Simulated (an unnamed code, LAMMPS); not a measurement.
# Structural relaxation of amorphous ZrO2 at 5.04 g/cm^3 (84 atoms), part 2 of 4

How does amorphous ZrO2 at 5.04 g/cm^3 (84 atoms) relax, and what do bonds, charges and levels look like afterwards?

unnamed code; Kohn-Sham DFT, PBE, PAW (set soft_2), plane waves.

The cell: 28 Zr and 56 O. The quench rate of 50 K/ps is many orders above laboratory rates. The network of bonds at the start is that of the classical potential that made the cell. Only the Γ point is sampled in the main run, in a cell whose shortest periodic width is 10 Å.

So far. Step 3 (Single point at the start): Neighbours are counted within 2.82 Å (O-Zr).

**4. Relaxation**

With the cell held, the atoms are moved downhill towards a nearby minimum.

input.yaml reads:

```yaml
crystal:
  lattice:
    - [10.4337, 0.0, 0.0]
    - [0.0, 10.4337, 0.0]
    - [0.0, 0.0, 10.4337]
  atoms:
    [... the 84 atom lines of step 3 ...]
kpoints:
  mp_grid: { grid: [1, 1, 1] }
hamiltonian:
  xc: pbe
scf:
  occupations: { method: fermi_dirac, width: 0.025 }
output:
  forces: true
relax:
  f_tol: 0.04
  max_steps: 250
```

On the command line:

```console
$ dft run input.yaml --threads 4 --pin off --max-ram 8192MiB --backend cpu --events-out ev --progress --plain --runs-dir out
```

Numbers of over 12 decimals in the logs are rounded to 6 here.

The log of the run:

```text
[...]
Crystal: 84 atoms, lattice volume = 1135.834 Å³
Basis set: ecut = 420 eV, 22119 PW (Γ), exchange–correlation on 144×144×144 points (8 copies of the dense FFT grid, shifted against one another)
Bands: 420, of which v1, the nominal top of the filled ones, is band 336 counted from 1 (335 counted from 0)
Symmetry: 1 space group operations
[...]
k-points: 1
[...]
SCF iter   1: F=—  HF=-149055.913596 eV  |F-HF|=—  |Δ(HF+E_count)|=         —  Δρ=4.15e-3  dr2=1.89e-1  ethr=1.77e-3  ⟨swp⟩=4.0  Hψ=1527  notcnv=0  defer=51
[...]
SCF iter   6: F=-149055.893800 eV  HF=-149055.893782 eV  |F-HF|=1.86e-5  |Δ(HF+E_count)|=   2.56e-5  Δρ=5.35e-5  dr2=2.85e-5  ethr=5.95e-9  ⟨swp⟩=2.0  Hψ=1279  notcnv=0
SCF 1 converged in 6 iterations: F = -149055.893800 eV  dr2 = 2.85e-5
[...]
relax step   1: F+E_penalty+E_count = -149055.89380024 eV  Δ(F+E_penalty+E_count) = +0.000e0 eV  max|allowed force component| = 1.728e0 eV/Å  Δτ_max = 0.0000 Å  (6 SCF iters, dr2 threshold 4.00e-5 eV, accepted)
[...]
relax step   2: F+E_penalty+E_count = -149056.73791215 eV  Δ(F+E_penalty+E_count) = -8.441e-1 eV  max|allowed force component| = 8.570e-1 eV/Å  Δτ_max = 0.1643 Å  (7 SCF iters, dr2 threshold 1.00e-4 eV, accepted)
[...]
relax step   3: F+E_penalty+E_count = -149057.18567198 eV  Δ(F+E_penalty+E_count) = -4.478e-1 eV  max|allowed force component| = 6.033e-1 eV/Å  Δτ_max = 0.0752 Å  (6 SCF iters, dr2 threshold 4.59e-5 eV, accepted)
relax step   4: F+E_penalty+E_count = -149057.68746665 eV  Δ(F+E_penalty+E_count) = -5.018e-1 eV  max|allowed force component| = 3.444e-1 eV/Å  Δτ_max = 0.2000 Å  (7 SCF iters, dr2 threshold 8.96e-5 eV, accepted)
relax step   5: F+E_penalty+E_count = -149057.79796699 eV  Δ(F+E_penalty+E_count) = -1.105e-1 eV  max|allowed force component| = 3.550e-1 eV/Å  Δτ_max = 0.2000 Å  (7 SCF iters, dr2 threshold 3.86e-5 eV, accepted)
relax step   6: F+E_penalty+E_count = -149057.87707919 eV  Δ(F+E_penalty+E_count) = -7.911e-2 eV  max|allowed force component| = 2.900e-1 eV/Å  Δτ_max = 0.2000 Å  (7 SCF iters, dr2 threshold 4.10e-5 eV, accepted)
relax step   7: F+E_penalty+E_count = -149057.91600968 eV  Δ(F+E_penalty+E_count) = -3.893e-2 eV  max|allowed force component| = 1.983e-1 eV/Å  Δτ_max = 0.2000 Å  (7 SCF iters, dr2 threshold 5.61e-5 eV, accepted)
relax step   8: F+E_penalty+E_count = -149057.96825606 eV  Δ(F+E_penalty+E_count) = -5.225e-2 eV  max|allowed force component| = 1.370e-1 eV/Å  Δτ_max = 0.1821 Å  (7 SCF iters, dr2 threshold 1.84e-5 eV, accepted)
relax step   9: F+E_penalty+E_count = -149057.99322412 eV  Δ(F+E_penalty+E_count) = -2.497e-2 eV  max|allowed force component| = 1.342e-1 eV/Å  Δτ_max = 0.2000 Å  (7 SCF iters, dr2 threshold 8.78e-6 eV, accepted)
relax step  10: F+E_penalty+E_count = -149058.01224969 eV  Δ(F+E_penalty+E_count) = -1.903e-2 eV  max|allowed force component| = 1.224e-1 eV/Å  Δτ_max = 0.0854 Å  (7 SCF iters, dr2 threshold 8.60e-6 eV, accepted)
relax step  11: F+E_penalty+E_count = -149058.02318433 eV  Δ(F+E_penalty+E_count) = -1.093e-2 eV  max|allowed force component| = 5.926e-2 eV/Å  Δτ_max = 0.0675 Å  (6 SCF iters, dr2 threshold 1.24e-5 eV, accepted)
[...]
relax step  12: F+E_penalty+E_count = -149058.02462002 eV  Δ(F+E_penalty+E_count) = -1.436e-3 eV  max|allowed force component| = 3.520e-2 eV/Å  Δτ_max = 0.0129 Å  (7 SCF iters, accepted)
SCF converged after 7 iterations
Free energy (F): -149058.024620 eV
[...]
Internal energy: -149058.024620 eV  (E = F + TS)
E sigma→0 (E₀):  -149058.024620 eV
Fermi energy:    10.121019 eV
[...]
--- Forces (eV/Å), atoms counted from 1 ---
  atom   1  Zr     0.00876917    -0.00324444     0.00144694
  atom   2  Zr     0.00697394     0.03519752    -0.01351962
  atom   3  Zr    -0.00050893     0.00366857    -0.00430398
  atom   4  Zr    -0.01364198     0.01767577    -0.00597020
  atom   5  Zr    -0.00555329    -0.01754311    -0.00566593
  atom   6  Zr     0.00024035    -0.01660982    -0.01269983
  atom   7  Zr    -0.00394959    -0.00594619    -0.00850076
  atom   8  Zr     0.00033662    -0.00779069    -0.00522545
  atom   9  Zr    -0.00298129     0.00565742    -0.01190554
  atom  10  Zr    -0.00622609    -0.03189424     0.00588092
  atom  11  Zr     0.00168925    -0.00799630    -0.00207481
  atom  12  Zr    -0.01256627     0.00711280     0.00412795
  atom  13  Zr    -0.00933355    -0.00006578     0.00569707
  atom  14  Zr     0.00529449    -0.02374881     0.00772204
[...]
atom  83  O     -0.00398933    -0.01091016     0.00295808
  atom  84  O      0.01292759     0.00193309     0.00772485
  max |Σ_I F_I| component: 1.34e-4 eV/Å
--- Relaxed structure (12 steps of the walk, 12 accepted, 0 SCFs on fresh bases) ---
  F+E_penalty+E_count = -149058.02462002 eV   max|allowed force component| = 3.520e-2 eV/Å
  atoms:
    - { symbol: Zr, position: [0.988106, 0.288001, 0.707578] }
    - { symbol: Zr, position: [0.937962, 0.956280, 0.390172] }
    - { symbol: Zr, position: [0.728435, 0.040242, 0.867732] }
    - { symbol: Zr, position: [0.434995, 0.035347, 0.763849] }
[...]
- { symbol: O, position: [0.551893, 0.200955, 0.155605] }
```

Wall time 1.7 min (4 threads of Arm Neoverse V2, shared host); peak memory 1.5 GiB; 6.5 min of CPU time.

Relaxation path:

| step | energy less that of the first step (eV) | largest force component (eV/Å) |
| --- | --- | --- |
| 1 | 0.0000 | 1.7276 |
| 2 | -0.8441 | 0.8570 |
| 3 | -1.2919 | 0.6033 |
| 4 | -1.7937 | 0.3444 |
| 5 | -1.9042 | 0.3550 |
| 6 | -1.9833 | 0.2900 |
| 7 | -2.0222 | 0.1983 |
| 8 | -2.0745 | 0.1370 |
| 9 | -2.0994 | 0.1342 |
| 10 | -2.1185 | 0.1224 |
| 11 | -2.1294 | 0.0593 |
| 12 | -2.1308 | 0.0352 |

The atoms that moved most (Å):

| atom | dx | dy | dz | length |
| --- | --- | --- | --- | --- |
| Zr17 | -0.389 | 0.167 | 0.574 | 0.714 |
| O72 | 0.044 | -0.562 | -0.218 | 0.604 |
| O37 | 0.267 | 0.039 | -0.539 | 0.603 |
| Zr5 | -0.376 | 0.276 | 0.317 | 0.564 |
| O81 | 0.545 | 0.095 | 0.083 | 0.560 |
| O33 | 0.131 | 0.057 | 0.539 | 0.557 |
| O52 | 0.513 | 0.021 | 0.052 | 0.516 |
| Zr14 | -0.291 | 0.385 | -0.044 | 0.485 |

The relaxation changed the energy by -25.4 meV/atom, and atoms moved by 0.27 Å r.m.s., 0.71 Å at most.

**5. Local order after relaxation**

Bonds before and after, by the cutoffs listed below:

| pair | bonds before | bonds after | mean before (Å) | mean after (Å) | spread before (Å) | spread after (Å) |
| --- | --- | --- | --- | --- | --- | --- |
| O-Zr | 171 | 172 | 2.166 | 2.162 | 0.121 | 0.132 |

Density 5.04 g/cm³, 13.52 Å³ an atom.

g(r), total and by pair (bins of 0.2 Å):

| r (Å) | total | O-O | O-Zr | Zr-Zr |
| --- | --- | --- | --- | --- |
| 1.90 | 0.20 | 0.00 | 0.45 | 0.00 |
| 2.10 | 3.51 | 0.00 | 7.92 | 0.00 |
| 2.30 | 0.84 | 0.00 | 1.89 | 0.00 |
| 2.50 | 0.40 | 0.58 | 0.33 | 0.00 |
| 2.70 | 1.08 | 2.35 | 0.08 | 0.00 |
| 2.90 | 1.13 | 2.50 | 0.04 | 0.00 |
| 3.10 | 1.03 | 2.02 | 0.24 | 0.23 |
| 3.30 | 0.90 | 1.04 | 0.37 | 2.42 |
| 3.50 | 0.87 | 0.82 | 0.49 | 2.57 |
| 3.70 | 0.84 | 0.74 | 0.78 | 1.50 |
| 3.90 | 1.25 | 0.72 | 1.35 | 2.98 |
| 4.10 | 1.06 | 1.01 | 1.10 | 1.11 |
| 4.30 | 0.98 | 0.77 | 1.26 | 0.68 |
| 4.50 | 0.85 | 0.53 | 1.29 | 0.40 |
| 4.70 | 1.01 | 0.66 | 1.49 | 0.47 |
| 4.90 | 0.97 | 0.79 | 1.25 | 0.62 |
| 5.10 | 1.08 | 1.15 | 1.10 | 0.75 |

Bonds by pair of elements; cutoffs follow the first minimum of g(r), held within bounds set by covalent radii, and pairs that aren't listed don't count as bonded:

| pair A-B | cutoff (Å) | bonds | mean length (Å) | spread (Å) | shortest (Å) | B about A | A about B |
| --- | --- | --- | --- | --- | --- | --- | --- |
| O-Zr | 2.88 | 172 | 2.16 | 0.132 | 1.91 | 3.07 | 6.14 |

How many atoms have how many bonded neighbours:

| element | mean | 2 | 3 | 4 | 5 | 6 | 7 |
| --- | --- | --- | --- | --- | --- | --- | --- |
| O | 3.07 | 5 | 42 | 9 | 0 | 0 | 0 |
| Zr | 6.14 | 0 | 0 | 0 | 2 | 20 | 6 |

Bond angles, per cent of each kind in bins of 5°:

| angle (°) | O-Zr-O | Zr-O-Zr |
| --- | --- | --- |
| 60–65 | 0.4 | 0.0 |
| 65–70 | 3.1 | 0.0 |
| 70–75 | 10.8 | 0.0 |
| 75–80 | 14.1 | 0.0 |
| 80–85 | 7.4 | 0.0 |
| 85–90 | 9.9 | 1.1 |
| 90–95 | 9.9 | 5.9 |
| 95–100 | 5.6 | 13.0 |
| 100–105 | 3.8 | 20.0 |
| 105–110 | 2.7 | 9.7 |
| 110–115 | 2.0 | 7.0 |
| 115–120 | 3.8 | 3.8 |
| 120–125 | 2.5 | 7.6 |
| 125–130 | 1.6 | 9.7 |
| 130–135 | 2.9 | 7.0 |
| 135–140 | 2.2 | 6.5 |
| 140–145 | 3.8 | 2.7 |
| 145–150 | 2.7 | 3.8 |
| 150–155 | 2.0 | 1.1 |
| 155–160 | 2.7 | 1.1 |
| 160–165 | 2.5 | 0.0 |
| 165–170 | 1.8 | 0.0 |
| 170–175 | 1.1 | 0.0 |
| 175–180 | 0.7 | 0.0 |

Bond angles (no mean is given where the spread exceeds 20°):

| angle | count | mean (°) | spread (°) |
| --- | --- | --- | --- |
| O-Zr-O | 446 | - | - |
| Zr-O-Zr | 185 | 115 | 16.9 |

Bond length by coordination (bonds to H left out):

| element | coordination | atoms | mean bond length (Å) |
| --- | --- | --- | --- |
| O | 2 | 5 | 2.00 |
| O | 3 | 42 | 2.14 |
| O | 4 | 9 | 2.27 |
| Zr | 5 | 2 | 2.06 |
| Zr | 6 | 20 | 2.15 |
| Zr | 7 | 6 | 2.22 |

For some of the pairs, g(r) has its first main peak near 3.0 Å (O-O) and 2.1 Å (O-Zr). Counting bonds as in the table, 75 % of O atoms have 3 and 71 % of Zr atoms have 6 bonded neighbours. Bonds at O atoms with 2 neighbours average 2.00 Å, against 2.27 Å at those with 4.

(Part 2 of 4 ends here.)

[Logs are printed without paths, hosts, clocks, repeated set-up lines and the standing remarks that a program may print on its own settings, such as how far it seeks lower states.]

[Hosts, paths, dates, database ids (printed as entryN), source tags and the programs' standing remarks are cut or masked in the printed files.]
